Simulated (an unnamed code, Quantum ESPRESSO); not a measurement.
# Ballistic transmission: C2 chain between two Ir chains, part 2 of 4

Aim: the zero-bias transmission with pwcond for this junction: C2 chain between two Ir chains.

Quantum ESPRESSO 7.5; plane-wave DFT, LDA, GBRV ultrasoft pseudopotentials; cross-check by the unnamed code with PAW datasets.

So far. Step 2 (Self-consistent run): The run needed 33 iterations to bring the estimated error under 1e-07 Ry; the largest force on any atom, held or free, is 3.01 eV/Å.

## (3) The open system

Level of this step: transmission by pwcond, lead and junction from one cell; plane-wave DFT, LDA, GBRV ultrasoft pseudopotentials (Quantum ESPRESSO).

prefixt takes both regions from one run: the lead from 0 to bdl, the scattering region from bdl to bds (units of alat). ikind = 1 puts the same lead on both sides. The program's T_tot counts both spins in a run without spin; the tables below give T per spin.

The input, cond.in:

```
&inputcond
  outdir = './out'
  prefixt = 'scf'
  tran_file = 'cond.dat'
  bdl = 0.6133333333
  bds = 4.6196000000
  ikind = 1
  ewind = 4.0
  epsproj = 1e-05
  nz1 = 7
  energy0 = 2.0
  denergy = -0.1
/
1
  0.00000000 0.00000000 1.00000000
41
```

The run is started by

```bash
$ OMP_NUM_THREADS=1 mpirun -n 4 pwcond.x -in cond.in > cond.out
```

The program printed:

```text
[banner, memory and clock lines left out]
Program PWCOND v.7.5 starts

          URL

     ./out/scf.save/

     IMPORTANT: XC functional enforced from input :
     Exchange-correlation= PZ
                           (   1   1   0   0   0   0   0)
     Any further DFT definition will be discarded
     Please, verify this is what you really want

     negative rho (up, down):  4.421E+00 0.000E+00
     Reading collected, re-writing distributed wavefunctions

===== INPUT FILE containing all the regions =====

     GEOMETRY:

     lattice parameter (alat)  =      14.1729  a.u.
     the volume                =   13151.7869 (a.u.)^3
     the cross section         =     200.8724 (a.u.)^2
     l of the unit cell        =       4.6196 (alat)
     number of atoms/cell      =           16
     number of atomic types    =            2

     crystal axes: (cart. coord. in units of alat)
               a(1) = (  1.0000  0.0000  0.0000 )
               a(2) = (  0.0000  1.0000  0.0000 )
               a(3) = (  0.0000  0.0000  4.6196 )

   Cartesian axes

     site n.     atom                  positions (alat units)
          1        Ir     tau(  1)=(  0.5000  0.5000  4.6196  )
          2        Ir     tau(  2)=(  0.5000  0.5000  0.3067  )
          3        Ir     tau(  3)=(  0.5000  0.5000  0.6133  )
          4        Ir     tau(  4)=(  0.5000  0.5000  0.9200  )
          5        Ir     tau(  5)=(  0.5000  0.5000  1.2267  )
          6        Ir     tau(  6)=(  0.5000  0.5000  1.5333  )
          7        Ir     tau(  7)=(  0.5000  0.5000  1.8400  )
          8        C      tau(  8)=(  0.5000  0.5000  2.0745  )
          9        C      tau(  9)=(  0.5000  0.5000  2.2385  )
         10        Ir     tau( 10)=(  0.5000  0.5000  2.4729  )
         11        Ir     tau( 11)=(  0.5000  0.5000  2.7796  )
         12        Ir     tau( 12)=(  0.5000  0.5000  3.0863  )
         13        Ir     tau( 13)=(  0.5000  0.5000  3.3929  )
         14        Ir     tau( 14)=(  0.5000  0.5000  3.6996  )
         15        Ir     tau( 15)=(  0.5000  0.5000  4.0063  )
         16        Ir     tau( 16)=(  0.5000  0.5000  4.3129  )

     nr1s                      =           54
     nr2s                      =           54
     nr3s                      =          243
     nr1sx                     =           54
     nr2sx                     =           54
     nr3sx                     =          243
     nr1                       =           60
     nr2                       =           60
     nr3                       =          288
     nr1x                      =           60
     nr2x                      =           60
     nr3x                      =          288

 _______________________________
  Radii of nonlocal spheres:

     type       ibeta     ang. mom.          radius (alat units)
       Ir         1         0                    0.1805
       Ir         2         0                    0.1805
       Ir         3         1                    0.1805
       Ir         4         1                    0.1805
       Ir         5         1                    0.1805
       Ir         6         2                    0.1805
       Ir         7         2                    0.1805
       C          1         0                    0.0930
       C          2         0                    0.0930
       C          3         1                    0.0930
       C          4         1                    0.0930
----- General information -----

--- T calc. with identical leads (ikind=1) ---

     nrx                       =           54
     nry                       =           54
     nz1                       =            7

     energy0               =         2.0E+00
     denergy               =        -1.0E-01
     nenergy               =         41
     ecut2d                =         3.4E+01
     ewind                 =         4.0E+00
     epsproj               =         1.0E-05

     number of k_|| points=    1
                       cryst. coord.
        k(    1) = (   0.0000000   0.0000000), wk =   1.0000000
----- Information about left/right lead -----

     nocros                   =           21
     noins                    =           21
     norb                     =           63
     norbf                    =          289
     nrz                      =           32

      iorb      type   ibeta   ang. mom.   m       position (alat)
        1        1       1        0        1   taunew(   1)=(  0.5000  0.5000  0.0000)
        2        1       2        0        1   taunew(   2)=(  0.5000  0.5000  0.0000)
        3        1       3        1        1   taunew(   3)=(  0.5000  0.5000  0.0000)
        4        1       3        1        2   taunew(   4)=(  0.5000  0.5000  0.0000)
        5        1       3        1        3   taunew(   5)=(  0.5000  0.5000  0.0000)
        6        1       4        1        1   taunew(   6)=(  0.5000  0.5000  0.0000)
        7        1       4        1        2   taunew(   7)=(  0.5000  0.5000  0.0000)
        8        1       4        1        3   taunew(   8)=(  0.5000  0.5000  0.0000)
        9        1       5        1        1   taunew(   9)=(  0.5000  0.5000  0.0000)
       10        1       5        1        2   taunew(  10)=(  0.5000  0.5000  0.0000)
       11        1       5        1        3   taunew(  11)=(  0.5000  0.5000  0.0000)
       12        1       6        2        1   taunew(  12)=(  0.5000  0.5000  0.0000)
       13        1       6        2        2   taunew(  13)=(  0.5000  0.5000  0.0000)
       14        1       6        2        3   taunew(  14)=(  0.5000  0.5000  0.0000)
       15        1       6        2        4   taunew(  15)=(  0.5000  0.5000  0.0000)
       16        1       6        2        5   taunew(  16)=(  0.5000  0.5000  0.0000)
       17        1       7        2        1   taunew(  17)=(  0.5000  0.5000  0.0000)
       18        1       7        2        2   taunew(  18)=(  0.5000  0.5000  0.0000)
       19        1       7        2        3   taunew(  19)=(  0.5000  0.5000  0.0000)
       20        1       7        2        4   taunew(  20)=(  0.5000  0.5000  0.0000)
       21        1       7        2        5   taunew(  21)=(  0.5000  0.5000  0.0000)
       22        1       1        0        1   taunew(  22)=(  0.5000  0.5000  0.3067)
       23        1       2        0        1   taunew(  23)=(  0.5000  0.5000  0.3067)
       24        1       3        1        1   taunew(  24)=(  0.5000  0.5000  0.3067)
       25        1       3        1        2   taunew(  25)=(  0.5000  0.5000  0.3067)
       26        1       3        1        3   taunew(  26)=(  0.5000  0.5000  0.3067)
       27        1       4        1        1   taunew(  27)=(  0.5000  0.5000  0.3067)
[...]
1 -->     2     0.00000     0.00049
    1 -->     3     0.00000     0.00000
   Total T_j, R_j =    0.63581  0.36419

    2 -->     1     0.00000     0.00049
    2 -->     2     0.63581     0.36370
    2 -->     3     0.00000     0.00000
   Total T_j, R_j =    0.63581  0.36419

    3 -->     1     0.00000     0.00000
    3 -->     2     0.00000     0.00000
    3 -->     3     0.05106     0.94894
   Total T_j, R_j =    0.05106  0.94894

E-Ef(ev), T(x2 spins) =    2.0000000   2.6453669
---  E-Ef =    1.9000000  k =    0.0000000   0.0000000
---  ie =          2  ik =          1
 Nchannels of the left tip =            3
 Right moving states:
   k1(2pi/a)   k2(2pi/a)   E-Ef (eV)
  -0.0564542   0.0000035   1.9000000
  -0.0564542   0.0000035   1.9000000
  -0.2902474   0.0000117   1.9000000
 Left moving states:
   k1(2pi/a)   k2(2pi/a)   E-Ef (eV)
   0.0564542   0.0000035   1.9000000
   0.0564542   0.0000035   1.9000000
   0.2902474   0.0000117   1.9000000

 to transmit
 Band j to band i transmissions and reflections:
    j         i     |T_ij|^2    |R_ij|^2

    1 -->     1     0.83046     0.16907
    1 -->     2     0.00000     0.00047
    1 -->     3     0.00000     0.00000
   Total T_j, R_j =    0.83046  0.16954

    2 -->     1     0.00000     0.00047
    2 -->     2     0.83046     0.16907
    2 -->     3     0.00000     0.00000
   Total T_j, R_j =    0.83046  0.16954

    3 -->     1     0.00000     0.00000
    3 -->     2     0.00000     0.00000
    3 -->     3     0.05240     0.94760
   Total T_j, R_j =    0.05240  0.94760

E-Ef(ev), T(x2 spins) =    1.9000000   3.4266353
---  E-Ef =    1.8000000  k =    0.0000000   0.0000000
---  ie =          3  ik =          1
 Nchannels of the left tip =            3
 Right moving states:
   k1(2pi/a)   k2(2pi/a)   E-Ef (eV)
  -0.0726527   0.0000034   1.8000000
  -0.0726527   0.0000034   1.8000000
  -0.2958277   0.0000118   1.8000000
 Left moving states:
   k1(2pi/a)   k2(2pi/a)   E-Ef (eV)
   0.0726527   0.0000034   1.8000000
   0.0726527   0.0000034   1.8000000
   0.2958277   0.0000118   1.8000000

 to transmit
 Band j to band i transmissions and reflections:
    j         i     |T_ij|^2    |R_ij|^2

    1 -->     1     0.90491     0.09466
    1 -->     2     0.00000     0.00043
    1 -->     3     0.00000     0.00000
   Total T_j, R_j =    0.90491  0.09509

    2 -->     1     0.00000     0.00043
    2 -->     2     0.90491     0.09466
    2 -->     3     0.00000     0.00000
   Total T_j, R_j =    0.90491  0.09509

    3 -->     1     0.00000     0.00000
    3 -->     2     0.00000     0.00000
    3 -->     3     0.05393     0.94607
   Total T_j, R_j =    0.05393  0.94607

E-Ef(ev), T(x2 spins) =    1.8000000   3.7275143
[... further energies and points left out ...]
---  E-Ef =   -1.8000000  k =    0.0000000   0.0000000
---  ie =         39  ik =          1
 Nchannels of the left tip =            4
 Right moving states:
   k1(2pi/a)   k2(2pi/a)   E-Ef (eV)
   0.1852649   0.0000097  -1.8000000
  -0.4712485   0.0000029  -1.8000000
  -0.4760615   0.0000024  -1.8000000
  -0.4760615   0.0000024  -1.8000000
 Left moving states:
   k1(2pi/a)   k2(2pi/a)   E-Ef (eV)
  -0.1852649   0.0000097  -1.8000000
   0.4712485   0.0000029  -1.8000000
   0.4760615   0.0000024  -1.8000000
   0.4760615   0.0000024  -1.8000000

 to transmit
 Band j to band i transmissions and reflections:
    j         i     |T_ij|^2    |R_ij|^2

    1 -->     1     0.00025     0.98172
    1 -->     2     0.00617     0.01186
    1 -->     3     0.00000     0.00000
    1 -->     4     0.00000     0.00000
   Total T_j, R_j =    0.00642  0.99358

    2 -->     1     0.00668     0.01186
    2 -->     2     0.08504     0.89642
    2 -->     3     0.00000     0.00000
    2 -->     4     0.00000     0.00000
   Total T_j, R_j =    0.09172  0.90828

    3 -->     1     0.00000     0.00000
    3 -->     2     0.00000     0.00000
    3 -->     3     0.99254     0.00022
    3 -->     4     0.00000     0.00724
   Total T_j, R_j =    0.99254  0.00746

    4 -->     1     0.00000     0.00000
    4 -->     2     0.00000     0.00000
    4 -->     3     0.00000     0.00724
    4 -->     4     0.99254     0.00022
   Total T_j, R_j =    0.99254  0.00746

E-Ef(ev), T(x2 spins) =   -1.8000000   4.1664312
---  E-Ef =   -1.9000000  k =    0.0000000   0.0000000
---  ie =         40  ik =          1
 Nchannels of the left tip =            4
 Right moving states:
   k1(2pi/a)   k2(2pi/a)   E-Ef (eV)
   0.1260219   0.0000094  -1.9000000
  -0.4774281   0.0000033  -1.9000000
  -0.4879817   0.0000024  -1.9000000
  -0.4879817   0.0000024  -1.9000000
 Left moving states:
   k1(2pi/a)   k2(2pi/a)   E-Ef (eV)
  -0.1260219   0.0000094  -1.9000000
   0.4774281   0.0000033  -1.9000000
   0.4879817   0.0000024  -1.9000000
   0.4879817   0.0000024  -1.9000000

 to transmit
 Band j to band i transmissions and reflections:
    j         i     |T_ij|^2    |R_ij|^2

    1 -->     1     0.00009     0.99044
    1 -->     2     0.00418     0.00529
    1 -->     3     0.00000     0.00000
    1 -->     4     0.00000     0.00000
   Total T_j, R_j =    0.00427  0.99573

    2 -->     1     0.00374     0.00529
    2 -->     2     0.08439     0.90658
    2 -->     3     0.00000     0.00000
    2 -->     4     0.00000     0.00000
   Total T_j, R_j =    0.08813  0.91187

    3 -->     1     0.00000     0.00000
    3 -->     2     0.00000     0.00000
    3 -->     3     0.99268     0.00022
    3 -->     4     0.00000     0.00710
   Total T_j, R_j =    0.99268  0.00732

    4 -->     1     0.00000     0.00000
    4 -->     2     0.00000     0.00000
    4 -->     3     0.00000     0.00710
    4 -->     4     0.99268     0.00022
   Total T_j, R_j =    0.99268  0.00732

E-Ef(ev), T(x2 spins) =   -1.9000000   4.1555227
---  E-Ef =   -2.0000000  k =    0.0000000   0.0000000
---  ie =         41  ik =          1
 Nchannels of the left tip =            1
 Right moving states:
   k1(2pi/a)   k2(2pi/a)   E-Ef (eV)
  -0.4835835   0.0000036  -2.0000000
 Left moving states:
   k1(2pi/a)   k2(2pi/a)   E-Ef (eV)
   0.4835835   0.0000036  -2.0000000

 to transmit
 Band j to band i transmissions and reflections:
    j         i     |T_ij|^2    |R_ij|^2

    1 -->     1     0.08221     0.91779
   Total T_j, R_j =    0.08221  0.91779

E-Ef(ev), T(x2 spins) =   -2.0000000   0.1644235
   T_tot     2.00000      0.26454E+01
   T_tot     1.90000      0.34266E+01
   T_tot     1.80000      0.37275E+01
   T_tot     1.70000      0.38786E+01
   T_tot     1.60000      0.39667E+01
   T_tot     1.50000      0.40241E+01
   T_tot     1.40000      0.40651E+01
   T_tot     1.30000      0.40965E+01
   T_tot     1.20000      0.41226E+01
   T_tot     1.10000      0.41470E+01
   T_tot     1.00000      0.41766E+01
   T_tot     0.90000      0.42464E+01
   T_tot     0.80000      0.42734E+01
   T_tot     0.70000      0.42852E+01
   T_tot     0.60000      0.42939E+01
   T_tot     0.50000      0.42975E+01
   T_tot     0.40000      0.42968E+01
   T_tot     0.30000      0.42980E+01
   T_tot     0.20000      0.43068E+01
   T_tot     0.10000      0.43238E+01
   T_tot    -0.00000      0.43567E+01
   T_tot    -0.10000      0.43679E+01
   T_tot    -0.20000      0.43509E+01
   T_tot    -0.30000      0.43249E+01
   T_tot    -0.40000      0.42946E+01
   T_tot    -0.50000      0.42687E+01
   T_tot    -0.60000      0.42540E+01
   T_tot    -0.70000      0.42689E+01
   T_tot    -0.80000      0.42652E+01
   T_tot    -0.90000      0.42702E+01
   T_tot    -1.00000      0.42475E+01
   T_tot    -1.10000      0.42479E+01
   T_tot    -1.20000      0.42267E+01
   T_tot    -1.30000      0.42091E+01
   T_tot    -1.40000      0.41978E+01
   T_tot    -1.50000      0.41904E+01
   T_tot    -1.60000      0.41819E+01
   T_tot    -1.70000      0.41729E+01
   T_tot    -1.80000      0.41664E+01
   T_tot    -1.90000      0.41555E+01
   T_tot    -2.00000      0.16442E+00

Note: The following floating-point exceptions are signalling: IEEE_UNDERFLOW_FLAG
Note: The following floating-point exceptions are signalling: IEEE_UNDERFLOW_FLAG
Note: The following floating-point exceptions are signalling: IEEE_UNDERFLOW_FLAG
Note: The following floating-point exceptions are signalling: IEEE_UNDERFLOW_FLAG
```

Hardware: 4 MPI ranks of Arm Neoverse V2, shared host.

This step gave:

* lead channels at the Fermi level, one spin: 6
* transmission at the Fermi level, one spin: 2.178
* conductance: 2.178 G₀

Per spin. Open channels against energy, zero at the Fermi level:

```
energy (eV)  open channels
      -2.00              1
      -1.80              4
      -1.60              4
      -1.40              6
      -1.20              6
      -1.00              6
      -0.90              6
      -0.70              6
      -0.50              6
      -0.30              6
      -0.10              6
       0.00              6
       0.10              4
       0.30              4
       0.50              4
       0.70              4
       0.90              4
       1.00              3
       1.20              3
       1.40              3
       1.60              3
       1.80              3
       2.00              3
```

Per spin. Transmission against energy, zero at the Fermi level:

```
energy (eV)  transmission
      -2.00        0.0822
      -1.90          2.08
      -1.70          2.09
      -1.60          2.09
      -1.40          2.10
      -1.30          2.10
      -1.20          2.11
      -1.00          2.12
      -0.90          2.14
      -0.80          2.13
      -0.60          2.13
      -0.50          2.13
      -0.30          2.16
      -0.20          2.18
      -0.10          2.18
       0.00          2.18
       0.10          2.16
       0.20          2.15
       0.30          2.15
       0.50          2.15
       0.60          2.15
       0.80          2.14
       0.90          2.12
       1.00          2.09
       1.20          2.06
       1.30          2.05
       1.40          2.03
       1.60          1.98
       1.70          1.94
       1.90          1.71
       2.00          1.32
```

The run is unpolarised; a magnetic state was not tried, may lie lower and would change T.

At no point does T exceed the number of channels. That doesn't clear the run: at some energies its lead has fewer channels than the second code's.

[end of part 2 of 4]

[Logs are printed without paths, hosts, clocks, repeated set-up lines and the standing remarks that a program may print on its own settings, such as how far it seeks lower states.]

[Hosts, paths, dates, database ids (printed as entryN), source tags and the programs' standing remarks are cut or masked in the printed files.]

[Maps of the electrostatic potential energy from the unnamed code leave out the sawtooth potential of an applied field or a dipole correction, so their vacuum need not be flat; planar profiles and work functions include it.]
